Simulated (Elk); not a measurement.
## E(M) of TiCo

Aim: the energy of TiCo as a function of its total spin moment.

Method: LDA (Perdew-Wang); all-electron APW+lo, Dirac cores, scalar-relativistic bands, in Elk 11.2.3 (patched build).

### Step 1. The structure

It takes space group Pm-3m (No. 221, cubic). Conventional cell: a = 2.986 Å, b = 2.986 Å, c = 2.986 Å, α = 90.00°, β = 90.00°, γ = 90.00°. Ti has 8 Co at 2.59 Å nearest. Nearest to Co lie 8 Ti at 2.59 Å. Farther neighbours are not listed.

The cell comes from a database of computed structures and need not be the stable phase.

### Step 2. Unconstrained state

The free run shows where the moment settles by itself and gives the state from which the held runs start.

The last three numbers of an atom's line are a seed field in its sphere. It points against the wanted moment and shrinks by the factor reducebf each loop.

elk.in reads:

```
tasks
  0

xctype
  3

rgkmax
  7.0

nempty
  14

swidth
  0.005

reducebf
  0.5

epsengy
  1e-05

maxscl
  120

lmaxi
  2

spincore
  .true.

spinpol
  .true.

sppath
  './'

avec
  5.64293194884 0.00000000000 0.00000000000
  0.00000000000 5.64293194884 0.00000000000
  0.00000000000 0.00000000000 5.64293194884

atoms
  2
  'Ti.in'
  1
  0.0000000000 0.0000000000 0.0000000000   0.000000 0.000000 0.000000
  'Co.in'
  1
  0.5000000000 0.5000000000 0.5000000000   0.000000 0.000000 -0.150000

ngridk
  8 8 8
```

Launch:

```console
OMP_NUM_THREADS=2 elk
```

Numbers of over 12 decimals in the logs are rounded to 6 here.

The log of the run:

```text
Info(gndstate): no moment of its own; a second start begins; STATE.OUT holds the state before
Info(gndstate): the second start gave no lower state; one of another order, or behind a
 stronger field, isn't excluded
Warning(gndstate): core states of species 2 leak from the muffin-tin :   0.5088301593E-03

--- INFO.OUT ---
┌─────────────────────────┐
│ Elk code version 11.2.3 │
└─────────────────────────┘

All units are atomic (Hartree, Bohr, etc.)

┌─────────────────────────────────────────────────┐
│ Ground-state run starting from atomic densities │
└─────────────────────────────────────────────────┘

Lattice vectors :
   5.642931949       0.000000000       0.000000000
   0.000000000       5.642931949       0.000000000
   0.000000000       0.000000000       5.642931949

Reciprocal lattice vectors :
   1.113461116       0.000000000       0.000000000
   0.000000000       1.113461116       0.000000000
   0.000000000       0.000000000       1.113461116

Unit cell volume      :    179.6860818
Brillouin zone volume :    1.380464257

Muffin-tin inner radius fraction :   0.1000000000E-01

Nuclei treated as point charges

Species : 1 (Ti)
 parameters loaded from : Ti.in
 name : titanium
 nuclear charge    :   -22.00000000
 electronic charge :    22.00000000
 atomic mass :    87256.20317
 muffin-tin radius :    2.400000000
 number of radial points in muffin-tin :    497
 inner part over the whole radius :   0.9985722337E-02
 number on inner part of muffin-tin    :    350
 approximate nuclear radius :   0.6805665174E-04
 number of mesh points to nuclear radius :    163
 atomic positions (lattice), magnetic fields (Cartesian) :
  1 :   0.00000000  0.00000000  0.00000000    0.00000000  0.00000000  0.00000000

Species : 2 (Co)
 parameters loaded from : Co.in
 name : cobalt
 nuclear charge    :   -27.00000000
 electronic charge :    27.00000000
 atomic mass :    107428.6517
 muffin-tin radius :    2.400000000
 number of radial points in muffin-tin :    497
 inner part over the whole radius :   0.9997676968E-02
 number on inner part of muffin-tin    :    351
 approximate nuclear radius :   0.7243775530E-04
 number of mesh points to nuclear radius :    167
 atomic positions (lattice), magnetic fields (Cartesian) :
  1 :   0.50000000  0.50000000  0.50000000    0.00000000  0.00000000 -0.15000000

Total number of atoms per unit cell :    2
Total muffin-tin volume :    115.8116716
 ratio of muffin-tin to unit cell volume :   0.6445222156

Spin treatment :
 spin-polarised
 spin-polarised core states
 global magnetic field (Cartesian) :    0.000000000       0.000000000       0.000000000
 collinear magnetisation in z-direction

Number of Bravais lattice symmetries :   48
Number of crystal symmetries         :   48
Crystal has inversion symmetry
Real symmetric eigensolver will be used

k-point grid :      8     8     8
k-point offset :    0.000000000       0.000000000       0.000000000
k-point set is reduced with full crystal symmetry group
Total number of k-points :       35

Muffin-tin radius times maximum |G+k| :    7.000000000
 using average radius
Maximum |G+k| for APW functions       :    2.916666667
Maximum (1/2)|G+k|²                   :    4.253472222
Maximum |G| for potential and density :    12.00000000
Constant for pseudocharge density :    7
 order of it for each species :   14  14
 order of it for pair densities of each species (exact exchange by exxq0 0: 14) :   10  10
Radial integration step length :    1

G-vector grid sizes :     24    24    24
Number of G-vectors :     5257

Maximum angular momentum used for
 APW functions            :    8
 outer part of muffin-tin :    6
 inner part of muffin-tin :    2

Total nuclear charge    :   -49.00000000
Total core charge       :    22.00000000
Total valence charge    :    27.00000000
Total excess charge     :    0.000000000
Total electronic charge :    49.00000000

Effective Wigner radius, rₛ :   0.9566283558

Number of empty states         :     28
Total number of valence states :     84
Total number of core states    :     22

Third-order local-orbitals added for an l without core states : T
Total number of local-orbitals :     40

Exchange-correlation functional :      3     0     0
 Perdew-Wang/Ceperley-Alder, Phys. Rev. B 45, 13244 (1992)
 gradient requirement :    0
 local density approximation (LDA)

Smearing type :    3
 Fermi-Dirac
Smearing width :   0.5000000000E-02
Effective electronic temperature (K) :    1578.875124

Mixing type :    3
 Broyden mixing, J. Phys. A: Math. Gen. 17, L317 (1984)

Kohn-Sham potential initialised from atomic data

┌──────────────────────────────┐
│ Self-consistent loop started │
└──────────────────────────────┘

┌─────────────────┐
│ Loop number : 1 │
└─────────────────┘

Energies :
 Fermi                       :     0.222190
 sum of occupied eigenvalues :     -1302.0228368895
 electron kinetic            :      2270.6706703278
 core electron kinetic       :      2065.5505409813
 Coulomb                     :     -4416.1648922397
 Coulomb potential           :     -3436.9511722249
 nuclear-nuclear             :     -389.36689391493
 electron-nuclear            :     -4631.5161284458
 Hartree                     :      604.71813012105
 Madelung                    :     -2697.6893061272
 xc potential                :     -135.67119885484
 xc effective B-field        :    -0.31635537846144E-01
 external B-field            :      0.000000
 exchange                    :     -93.617192989700
 correlation                 :     -4.147896
 electron entropic           :    -0.24894582343541E-02
 total energy                :     -2243.2618004702
 (external B-field energy excluded from total)

Density of states at Fermi energy :    27.85299191
 (states/Hartree/unit cell)

Estimated indirect band gap :   0.5903520619E-03
 from k-point 34 to k-point 5
Estimated direct band gap   :   0.2397448458E-02
 at k-point 25

Charges :
 core                        :    22.00000000
 valence                     :    27.00000000
 interstitial                :    2.185894520
 muffin-tins (core leakage)
  species : 1 (Ti)
   atom 1                    :    19.80843473     ( -0.3536547027E-05)
  species : 2 (Co)
   atom 1                    :    27.00567075     (  0.5208468521E-03)
 total in muffin-tins        :    46.81410548
 total calculated charge     :    48.99929471
 total charge                :    49.00000000
 error                       :   0.7052883399E-03

Moments :
 interstitial                :  -0.1046170609
 muffin-tins
  species : 1 (Ti)
   atom 1                    :  -0.1610685426
  species : 2 (Co)
   atom 1                    :    1.185222923
 total in muffin-tins        :    1.024154380
 total moment                :   0.9195373195

┌─────────────────┐
│ Loop number : 2 │
└─────────────────┘

Energies :
 Fermi                       :     0.223603
 sum of occupied eigenvalues :     -1301.9634102355
 electron kinetic            :      2270.3744127231
 core electron kinetic       :      2065.6131268147
 Coulomb                     :     -4415.8299924264
 Coulomb potential           :     -3437.4532596325
 nuclear-nuclear             :     -389.36689391493
 electron-nuclear            :     -4630.3468471349
 Hartree                     :      603.88374862347
 Madelung                    :     -2697.1033626101
 xc potential                :     -134.81433438893
 xc effective B-field        :    -0.34007710918441E-01
 external B-field            :      0.000000
 exchange                    :     -93.576393227708
 correlation                 :     -4.146474
 electron entropic           :    -0.24949922215242E-02
 total energy                :     -2243.1809419095
 (external B-field energy excluded from total)

Density of states at Fermi energy :    27.64581800
 (states/Hartree/unit cell)

Estimated indirect band gap :   0.1575562377E-02
 from k-point 5 to k-point 25
Estimated direct band gap   :   0.1230875277E-01
 at k-point 23

Charges :
 core                        :    22.00000000
 valence                     :    27.00000000
 interstitial                :    2.200446946
 muffin-tins (core leakage)
  species : 1 (Ti)
   atom 1                    :    19.85571575     ( -0.3536548460E-05)
  species : 2 (Co)
   atom 1                    :    26.94383730     (  0.5210964012E-03)
 total in muffin-tins        :    46.79955305
 total calculated charge     :    48.99929344
 total charge                :    49.00000000
 error                       :   0.7065583367E-03

Moments :
 interstitial                :  -0.1073615065
 muffin-tins
  species : 1 (Ti)
   atom 1                    :  -0.1693879466
  species : 2 (Co)
   atom 1                    :    1.222007456
 total in muffin-tins        :    1.052619509
 total moment                :   0.9452580029

RMS change in Kohn-Sham potential (target) :   0.4130814808     (  0.1000000000E-05)
Absolute change in total energy (target)   :   0.8085856064E-01 (  0.1000000000E-04)

[... loops 3 to 65 left out ...]

┌──────────────────┐
│ Loop number : 66 │
└──────────────────┘

Energies :
 Fermi                       :     0.305987
 sum of occupied eigenvalues :     -1298.7754835994
 electron kinetic            :      2270.5663540401
 core electron kinetic       :      2065.9051086418
 Coulomb                     :     -4416.0930367864
 Coulomb potential           :     -3440.1017107027
 nuclear-nuclear             :     -389.36689391493
 electron-nuclear            :     -4628.3606935468
 Hartree                     :      601.63455067534
 Madelung                    :     -2696.0421814351
 xc potential                :     -129.24012693429
 xc effective B-field        :    -0.22634108280939E-08
 external B-field            :      0.000000
 exchange                    :     -93.503548221592
 correlation                 :     -4.148118
 electron entropic           :    -0.56911010881132E-02
 total energy                :     -2243.1840398589
 (external B-field energy excluded from total)

Density of states at Fermi energy :    68.65288906
 (states/Hartree/unit cell)

Estimated indirect band gap :   0.2935288589E-02
 from k-point 19 to k-point 25
Estimated direct band gap   :   0.3688136653E-02
 at k-point 19

Charges :
 core                        :    22.00000000
 valence                     :    27.00000000
 interstitial                :    2.167064898
 muffin-tins (core leakage)
  species : 1 (Ti)
   atom 1                    :    20.44086227     ( -0.3536577761E-05)
  species : 2 (Co)
   atom 1                    :    26.39207283     (  0.5088301594E-03)
 total in muffin-tins        :    46.83293510
 total calculated charge     :    48.99932673
 total charge                :    49.00000000
 error                       :   0.6732706782E-03

Moments :
 interstitial                :  -0.2290457639E-04
 muffin-tins
  species : 1 (Ti)
   atom 1                    :  -0.2706586086E-04
  species : 2 (Co)
   atom 1                    :   0.3121543707E-03
 total in muffin-tins        :   0.2850885099E-03
 total moment                :   0.2621839335E-03

RMS change in Kohn-Sham potential (target) :   0.2626269497E-06 (  0.1000000000E-05)
Absolute change in total energy (target)   :   0.2598718766E-05 (  0.1000000000E-04)

Convergence targets achieved

┌──────────────────┐
│ Loop number : 67 │
└──────────────────┘

Energies :
 Fermi                       :     0.305987
 sum of occupied eigenvalues :     -1298.7754835578
 electron kinetic            :      2270.5663538860
 core electron kinetic       :      2065.9051086594
 Coulomb                     :     -4416.0930366113
 Coulomb potential           :     -3440.1017108854
 nuclear-nuclear             :     -389.36689391493
 electron-nuclear            :     -4628.3606930165
 Hartree                     :      601.63455032013
 Madelung                    :     -2696.0421811686
 xc potential                :     -129.24012655587
 xc effective B-field        :    -0.22438391085425E-08
 external B-field            :      0.000000
 exchange                    :     -93.503548203354
 correlation                 :     -4.148118
 electron entropic           :    -0.56911011430509E-02
 total energy                :     -2243.1840398191
 (external B-field energy excluded from total)

Density of states at Fermi energy :    68.65288981
 (states/Hartree/unit cell)

Estimated indirect band gap :   0.2935291853E-02
 from k-point 19 to k-point 25
Estimated direct band gap   :   0.3688143869E-02
 at k-point 19

Charges :
 core                        :    22.00000000
 valence                     :    27.00000000
 interstitial                :    2.167064904
 muffin-tins (core leakage)
  species : 1 (Ti)
   atom 1                    :    20.44086229     ( -0.3536577454E-05)
  species : 2 (Co)
   atom 1                    :    26.39207281     (  0.5088301593E-03)
 total in muffin-tins        :    46.83293510
 total calculated charge     :    48.99932673
 total charge                :    49.00000000
 error                       :   0.6732706786E-03

Moments :
 interstitial                :  -0.2288177257E-04
 muffin-tins
  species : 1 (Ti)
   atom 1                    :  -0.2708799597E-04
  species : 2 (Co)
   atom 1                    :   0.3119242704E-03
 total in muffin-tins        :   0.2848362745E-03
 total moment                :   0.2619545019E-03

┌──────────────────────────────┐
│ Self-consistent loop stopped │
└──────────────────────────────┘

Warning : core states of species 2 leak from the muffin-tin :   0.5088301593E-03

Wrote STATE.OUT
```

Wall time 2 min (2 threads of Arm Neoverse V1, shared host); peak memory 0.08 GiB.

The moments died away, and this build then starts once more from a stronger push, within the same count of loops. That gave no lower state.

Numbers from this step:

| Property | Result |
| --- | --- |
| final state | non-magnetic |

After 67 cycles the seed has died away: no moment is left.

### Step 3. Moment fixed at 0 μB

Holding the total moment away from its free value maps the energy around and beyond the minimum.

A uniform field is adjusted until the total moment meets the target; the run goes on from the state before.

elk.in, as its differences from that of step 2:

```diff
@@ -1,3 +1,3 @@
 tasks
-  0
+  1
 
@@ -33,2 +33,11 @@
 
+fsmtype
+  1
+
+momfix
+  0.000000 0.000000 0.000000
+
+taufsm
+  0.01
+
 sppath
@@ -48,3 +57,3 @@
   1
-  0.5000000000 0.5000000000 0.5000000000   0.000000 0.000000 -0.150000
+  0.5000000000 0.5000000000 0.5000000000   0.000000 0.000000 -0.000150
```

Launch:

```console
OMP_NUM_THREADS=2 elk
```

The log of the run:

```text
Warning(gndstate): core states of species 2 leak from the muffin-tin :   0.5088301693E-03

--- INFO.OUT ---
┌─────────────────────────┐
│ Elk code version 11.2.3 │
└─────────────────────────┘

All units are atomic (Hartree, Bohr, etc.)

┌──────────────────────────────────────────┐
│ Ground-state run resuming from STATE.OUT │
└──────────────────────────────────────────┘

Lattice vectors :
   5.642931949       0.000000000       0.000000000
   0.000000000       5.642931949       0.000000000
   0.000000000       0.000000000       5.642931949

Species : 1 (Ti)
 muffin-tin radius :    2.400000000
 atomic positions (lattice), magnetic fields (Cartesian) :
  1 :   0.00000000  0.00000000  0.00000000    0.00000000  0.00000000  0.00000000

Species : 2 (Co)
 muffin-tin radius :    2.400000000
 atomic positions (lattice), magnetic fields (Cartesian) :
  1 :   0.50000000  0.50000000  0.50000000    0.00000000  0.00000000  0.00000000

Total number of atoms per unit cell :    2
Total muffin-tin volume :    115.8116716
 ratio of muffin-tin to unit cell volume :   0.6445222156

Spin treatment :
 spin-polarised
 spin-polarised core states
 global magnetic field (Cartesian) :    0.000000000       0.000000000       0.000000000
 collinear magnetisation in z-direction
 fixed spin moment (FSM) calculation, type :    1
  fixing total moment to (Cartesian) :
     0.000000000       0.000000000       0.000000000

Number of Bravais lattice symmetries :   48
Number of crystal symmetries         :   48
Crystal has inversion symmetry
Real symmetric eigensolver will be used

k-point grid :      8     8     8
k-point offset :    0.000000000       0.000000000       0.000000000
k-point set is reduced with full crystal symmetry group
Total number of k-points :       35

Muffin-tin radius times maximum |G+k| :    7.000000000
 using average radius
Maximum |G+k| for APW functions       :    2.916666667
Maximum (1/2)|G+k|²                   :    4.253472222
Maximum |G| for potential and density :    12.00000000
Constant for pseudocharge density :    7
 order of it for each species :   14  14
 order of it for pair densities of each species (exact exchange by exxq0 0: 14) :   10  10
Radial integration step length :    1

G-vector grid sizes :     24    24    24
Number of G-vectors :     5257

Maximum angular momentum used for
 APW functions            :    8
 outer part of muffin-tin :    6

Number of empty states         :     28
Total number of valence states :     84
Total number of core states    :     22

Third-order local-orbitals added for an l without core states : T
Total number of local-orbitals :     40

Exchange-correlation functional :      3     0     0
 Perdew-Wang/Ceperley-Alder, Phys. Rev. B 45, 13244 (1992)
 gradient requirement :    0
 local density approximation (LDA)

Smearing type :    3
 Fermi-Dirac
Smearing width :   0.5000000000E-02
Effective electronic temperature (K) :    1578.875124

Mixing type :    1
 Adaptive linear mixing

Potential read in from STATE.OUT

┌──────────────────────────────┐
│ Self-consistent loop started │
└──────────────────────────────┘

[... earlier loops left out ...]

┌─────────────────┐
│ Loop number : 3 │
└─────────────────┘

Energies :
 Fermi                       :     0.305987
 sum of occupied eigenvalues :     -1298.7754826450
 electron kinetic            :      2270.5663545737
 core electron kinetic       :      2065.9051084449
 Coulomb                     :     -4416.0930374276
 Coulomb potential           :     -3440.1017094953
 nuclear-nuclear             :     -389.36689391493
 electron-nuclear            :     -4628.3606960718
 Hartree                     :      601.63455255913
 Madelung                    :     -2696.0421826800
 xc potential                :     -129.24012772215
 xc effective B-field        :    -0.94938641505782E-09
 external B-field            :      0.000000
 exchange                    :     -93.503548326522
 correlation                 :     -4.148118
 electron entropic           :    -0.56911006678394E-02
 total energy                :     -2243.1840400751
 (external B-field energy excluded from total)

Density of states at Fermi energy :    68.65288161
 (states/Hartree/unit cell)

Estimated indirect band gap :   0.2936158180E-02
 from k-point 19 to k-point 25
Estimated direct band gap   :   0.3690289805E-02
 at k-point 19

Charges :
 core                        :    22.00000000
 valence                     :    27.00000000
 interstitial                :    2.167064784
 muffin-tins (core leakage)
  species : 1 (Ti)
   atom 1                    :    20.44086226     ( -0.3536577772E-05)
  species : 2 (Co)
   atom 1                    :    26.39207296     (  0.5088301693E-03)
 total in muffin-tins        :    46.83293522
 total calculated charge     :    48.99932673
 total charge                :    49.00000000
 error                       :   0.6732706926E-03

Moments :
 interstitial                :  -0.4598836977E-04
 muffin-tins
  species : 1 (Ti)
   atom 1                    :  -0.1097119159E-03
  species : 2 (Co)
   atom 1                    :   0.1616745725E-03
 total in muffin-tins        :   0.5196265662E-04
 total moment                :   0.5974286850E-05

FSM global effective field   :   0.3490641668E-05

┌──────────────────────────────┐
│ Self-consistent loop stopped │
└──────────────────────────────┘

Warning : core states of species 2 leak from the muffin-tin :   0.5088301693E-03

Wrote STATE.OUT
```

The job ended after 5.8 s (2 threads; peak memory 0.08 GiB; 11 s of CPU time).

Read from the output:

| Item | Value |
| --- | --- |
| magnetization | 0 μB |

Its energy is that of the free run within the threshold.

(Part 1 of 2 ends here.)

[Logs and program files are shortened in this print: banners, set-up blocks, solver, clock and traceback lines can be left out without a mark of their own.]

[Logs are printed without paths, hosts, clocks, repeated set-up lines and the standing remarks that a program may print on its own settings, such as how far it seeks lower states.]

[Hosts, paths, dates, database ids (printed as entryN), source tags and the programs' standing remarks are cut or masked in the printed files.]

[Where a cell is said to come from a database of computed structures, the database is the Materials Project.]
